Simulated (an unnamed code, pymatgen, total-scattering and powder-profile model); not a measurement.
# K3F from bulk to particle

```cif
data_sample
_cell_length_a 5.69632
_cell_length_b 5.69632
_cell_length_c 5.69632
_cell_angle_alpha 90.0000
_cell_angle_beta 90.0000
_cell_angle_gamma 90.0000
_space_group_name_H-M_alt 'Pm-3m'
_space_group_IT_number 221
loop_
_space_group_symop_operation_xyz
  'x,y,z'
  '-x,-y,-z'
  '-y,x,z'
  'y,-x,-z'
  '-x,-y,z'
  'x,y,-z'
  'y,-x,z'
  '-y,x,-z'
  'x,-y,-z'
  '-x,y,z'
  '-y,-x,-z'
  'y,x,z'
  '-x,y,-z'
  'x,-y,z'
  'y,x,-z'
  '-y,-x,z'
  'z,x,y'
  '-z,-x,-y'
  'z,-y,x'
  '-z,y,-x'
  'z,-x,-y'
  '-z,x,y'
  'z,y,-x'
  '-z,-y,x'
  '-z,x,-y'
  'z,-x,y'
  '-z,-y,-x'
  'z,y,x'
  '-z,-x,y'
  'z,x,-y'
  '-z,y,x'
  'z,-y,-x'
  'y,z,x'
  '-y,-z,-x'
  'x,z,-y'
  '-x,-z,y'
  '-y,z,-x'
  'y,-z,x'
  '-x,z,y'
  'x,-z,-y'
  '-y,-z,x'
  'y,z,-x'
  '-x,-z,-y'
  'x,z,y'
  'y,-z,-x'
  '-y,z,x'
  'x,-z,y'
  '-x,z,-y'
loop_
_atom_site_label
_atom_site_type_symbol
_atom_site_fract_x
_atom_site_fract_y
_atom_site_fract_z
_atom_site_occupancy
  K1 K 0.500000 0.500000 0.000000 1
  F1 F 0.000000 0.000000 0.000000 1
```

A made-up structure: cell and coordinates come from a r2SCAN relaxation of a made-up starting structure.

The strongest bulk X-ray lines for comparison, Q = 2π/d in Å⁻¹: 1.103 (100), 1.560 (110), 1.910 (111), 2.206 (200), 2.466 (210), 2.702 (211), 3.120 (220), 3.658 (311), 3.821 (222), 4.412 (400), 4.808 (331), 4.933 (420), 5.403 (422), 5.731 (511+333).

Particles are cut from the crystal about its first atom and not relaxed, so they need not be stoichiometric, and a nominal size takes in whole layers of atoms alone. The neutron intensity is calculated by the Debye equation, I(Q) = Σ fi fj sin(Qr)/(Qr), with B = 0.37 Å², in vacuum. Maxima above Q = 0.8 Å⁻¹ and a tenth of the highest that stand out by 2 % of it or more (shoulders and weak bumps aren't listed), 20 at most, are given as Q in Å⁻¹ (height with the highest as 100, FWHM above the lower neighbouring dip in Å⁻¹, a dash where overlap or the end of the range hides it). Those well below the first Bragg line are fringes of the particle's shape; in small particles that line itself broadens and may shift down.

A plate (diameter 19.2 Å, thickness along c 4.2 Å), K9F12, 21 atoms:

1.12 (37, -), 1.63 (100, -), 2.28 (84, -), 3.56 (91, 0.48), 4.97 (78, 0.62), 5.68 (71, 0.32), 6.54 (73, -), 7.03 (70, -), 7.95 (75, -), 9.50 (67, 0.25).

A plate (diameter 48 Å, thickness along c 10.5 Å), K281F52, 333 atoms:

1.86 (85, -), 2.21 (100, -), 3.13 (65, -), 3.65 (94, 0.29), 4.43 (30, -), 4.92 (77, 0.28), 5.41 (39, -), 5.72 (53, -), 6.55 (71, 0.28), 6.98 (42, 0.13), 7.29 (40, -), 7.90 (56, -), 8.45 (52, -), 9.09 (43, -), 9.56 (45, -).

A plate (diameter 57.6 Å, thickness along c 12.6 Å), K571F240, 811 atoms:

1.10 (10, 0.16), 1.59 (20, -), 1.90 (99, 0.24), 2.21 (88, -), 2.71 (11, 0.13), 3.12 (68, 0.16), 3.66 (100, 0.20), 4.42 (28, 0.12), 4.92 (75, 0.27), 5.41 (42, -), 5.73 (55, -), 6.25 (26, -), 6.54 (73, 0.21), 6.98 (37, -), 7.29 (41, -), 7.89 (54, 0.19), 8.26 (41, -), 8.47 (52, -), 9.09 (43, -), 9.56 (44, -).

Another particle, a sphere, gives: 1.91 (100, -), 2.20 (59, -), 3.12 (57, 0.22), 3.67 (85, 0.27), 4.43 (19, -), 4.87 (71, 0.27), 5.40 (40, -), 5.73 (45, -), 6.56 (67, 0.23), 6.98 (29, -), 7.27 (39, -), 7.90 (47, -), 8.46 (45, -), 9.07 (38, -), 9.55 (39, 0.26).

(Q (Å⁻¹), I per atom): (0.50, 0.5), (0.69, 1.9), (0.88, 1.6), (1.07, 3.3), (1.26, 3.0), (1.48, 4.3), (1.68, 6.5), (1.87, 56.4), (2.06, 28.8), (2.25, 32.6), (2.44, 5.7), (2.63, 4.0), (2.82, 4.2), (3.01, 19.6), (3.20, 25.2), (3.42, 7.4), (3.61, 45.6), (3.80, 29.8), (3.99, 7.8), (4.19, 5.1), (4.38, 11.0), (4.57, 8.4), (4.76, 30.3), (4.95, 35.3), (5.14, 8.2), (5.36, 22.5), (5.55, 14.2), (5.74, 27.3), (5.93, 7.8), (6.12, 9.3), (6.31, 12.8), (6.51, 37.3), (6.70, 21.3), (6.89, 14.0), (7.08, 15.2), (7.30, 23.0), (7.49, 9.5), (7.68, 11.2), (7.87, 27.7), (8.06, 14.9), (8.25, 22.1), (8.44, 27.1), (8.63, 12.2), (8.82, 10.2), (9.02, 21.0), (9.24, 15.2), (9.43, 19.3), (9.62, 21.5), (9.81, 13.5), (10.00, 24.8)

**Question.** How large is it?

Scherrer's relation in Q reads D ≈ 2π × 0.9/ΔQ. The narrowest strong maximum with a readable width, at 3.12 Å⁻¹ with ΔQ = 0.22 Å⁻¹, gives 25 Å. That is rough: merged lines widen a maximum, a width read above overlapping tails runs narrow, and for a sphere the mean column length is 3/4 of the diameter; in other shapes each line measures the size along its own normal. The particle was a sphere (diameter 30 Å), K241F80, 321 atoms.

Small-angle scattering of one of these particles (intensity per atom):

```csv
Q (Å⁻¹),I
0.020,5.07e+03
0.024,4.98e+03
0.029,4.85e+03
0.036,4.66e+03
0.043,4.39e+03
0.053,4.03e+03
0.064,3.55e+03
0.078,2.94e+03
0.094,2.24e+03
0.115,1.53e+03
0.139,923
0.169,542
0.205,363
0.249,241
0.303,129
0.367,76
0.446,33.4
0.542,13.3
0.658,3.79
0.798,1.01
0.969,1.43
1.177,2.37
1.429,1.93
```

Q: What does the Guinier range give?

ln I against Q² below Q Rg ≈ 1.1 gives Rg = 17.0 Å (from the coordinates, 17.0 Å). It is the plate (diameter 48 Å, thickness along c 10.5 Å).

Wall times in the study that this comes from, which may hold more runs than are used here (K3F), all on 4 threads of Intel Xeon Platinum 8581C at 2.10GHz (Emerald Rapids), shared host:

| program | run | level | atoms | k-mesh | cutoff | wall time |
| --- | --- | --- | --- | --- | --- | --- |
| pymatgen | X-ray powder pattern | – | – | – | – | 1.4 s |
| unnamed code | cell relaxation | r2SCAN | 4 | 5×5×5 | 500 eV | 20 s |

[Logs are printed without paths, hosts, clocks, repeated set-up lines and the standing remarks that a program may print on its own settings, such as how far it seeks lower states.]

[A formula made up here can match a known compound.]
